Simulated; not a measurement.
## Ag3Sb (model cell, started as anti-ReO3 type), mode at Γ of 54.9i cm⁻¹, pattern of space group no. 99: energy from the parent against largest atomic shift, fitted and tested on a withheld row

System: Ag3Sb (model cell, started as anti-ReO3 type), mode at Γ of 54.9i cm⁻¹, pattern of space group no. 99, 1 Sb and 3 Ag in the cell. Cell as run: a = 5.280, b = 5.280, c = 5.280 Å, angles 90.0, 90.0, 90.0°, 4 atoms. From the study “Ag3Sb (model cell, started as anti-ReO3 type): following an unstable mode”.

Method: DFT r2SCAN, scalar-relativistic, plane waves, PAW. Settings shared by all rows: cutoff 500 eV. Of the 5 patterns followed to their end from this parent, this one ends 278 meV/atom above the lowest, R3m. Another end point lies within 1 meV/atom; how such a difference moves with mesh and cutoff was not tested. Each path keeps the symmetry of its pattern, so a lower phase may lie along a pattern not tried. Spin-orbit coupling is left out, which can matter for the heavy elements here. The starting cell was built on a prototype and not taken from a measurement, so the phase need not exist.

Results; the value marked ? is withheld:

```csv
largest atomic shift (Å),energy from the parent (meV/atom)
0,0.00
0.04,?
0.08,-3.59
0.14,-10.21
0.22,-21.44
0.32,-32.80
0.45,-30.10
0.6,7.89
```

**Question.** Choose a law, fit it, and give the withheld energy from the parent (largest atomic shift = 0.04 Å).

**Law.** Measured from the parent, where it is zero, the energy is expanded in even powers of the amplitude, as for a mode whose two signs are alike. In symbols, E = c2 u² + c4 u⁴ + c6 u⁶, with energy from the parent in meV/atom.

**Fit.** Least squares on 6 rows gives c2 = -556.257, c4 = 2541.72 and c6 = -2599.36.

```csv
largest atomic shift (Å),computed,fit,computed − fit
0.08,-3.59,-3.457,-0.133
0.14,-10.21,-9.946,-0.264
0.22,-21.44,-21.263,-0.177
0.32,-32.80,-33.100,0.300
0.45,-30.10,-30.000,-0.100
0.6,7.89,7.879,0.011
```

The quadratic term is negative, so the parent is unstable along this mode; the fit's minimum lies at u = 0.373 Å, 35.2 meV/atom down.

**Prediction.** At largest atomic shift = 0.04 Å the law predicts -0.884 meV/atom. The computed value is -0.92 meV/atom, 0.036 below the prediction. The row lies between zero, where the law vanishes, and the first fitted row, so this is an interpolation. The miss is smaller than the rms residual of the fit, 0.191.

Measured cost of this study's runs, whether or not they are used above (r2SCAN, Ag3Sb, 4 atoms, cutoff 500 eV), all on 4 threads of Arm Neoverse V2, shared host:

| run | k-mesh | runs | wall time |
| --- | --- | --- | --- |
| SCF | 4×4×4 | 1 | 3.4 s |
| cell relaxation | 4×4×4 | 1 | 20 s |
| cell relaxation | 6×6×6 | 2 | 11 s each |
| SCF | 6×6×6 | 9 | 3.6 to 15 s each |
| DFPT phonons | 6×6×6 | 1 | 4.2 min |

[Logs are printed without paths, hosts, clocks, repeated set-up lines and the standing remarks that a program may print on its own settings, such as how far it seeks lower states.]

[Hosts, paths, dates, database ids (printed as entryN), source tags and the programs' standing remarks are cut or masked in the printed files.]
